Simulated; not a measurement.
Records of electronic-structure calculations.

**The perfect Pt wire along [110], 7 atoms a period**

The cell holds 7 atoms: 7 Pt. Cell: a = 10.770 Å, b = 12.414 Å, c = 2.627 Å, α = 90.0°, β = 90.0°, γ = 90.0°. Vacuum lies along a and b. The structure's axis is c.

```yaml
method: DFT PBE, plane waves, PAW; relaxation of a wire's period; PAW set soft_1 (and 1 further level or step)
program: unnamed code
settings_of_one_run: cutoff 420 eV, 1×1×29 k-mesh, Fermi-Dirac occupations, smearing width 0.05 eV, PAW set soft 1
cost: 2 runs, 75 s in all on 4 threads of Arm Neoverse V1, shared host (the runs of this entry)
notes: Values taken over the cell’s volume include its vacuum. Spin-orbit coupling is left out. Spin-orbit coupling is left out, which matters for the bands of heavy atoms.
cell_length_pbe: 2.627 Å
ballistic_conductance_by_band_crossings_a_lower_bound_pbe: 13 G₀
```

Under PBE the cell's length is 2.63 Å, and the bands cross the Fermi level 13 times between Γ and Z, which gives a perfect wire at least 13 G₀ (opposite crossings within one step of the path cancel in such a count). No spin was allowed, though thin wires with open d shells can turn magnetic.

[Logs are printed without paths, hosts, clocks, repeated set-up lines and the standing remarks that a program may print on its own settings, such as how far it seeks lower states.]

[Hosts, paths, dates, database ids (printed as entryN), source tags and the programs' standing remarks are cut or masked in the printed files.]
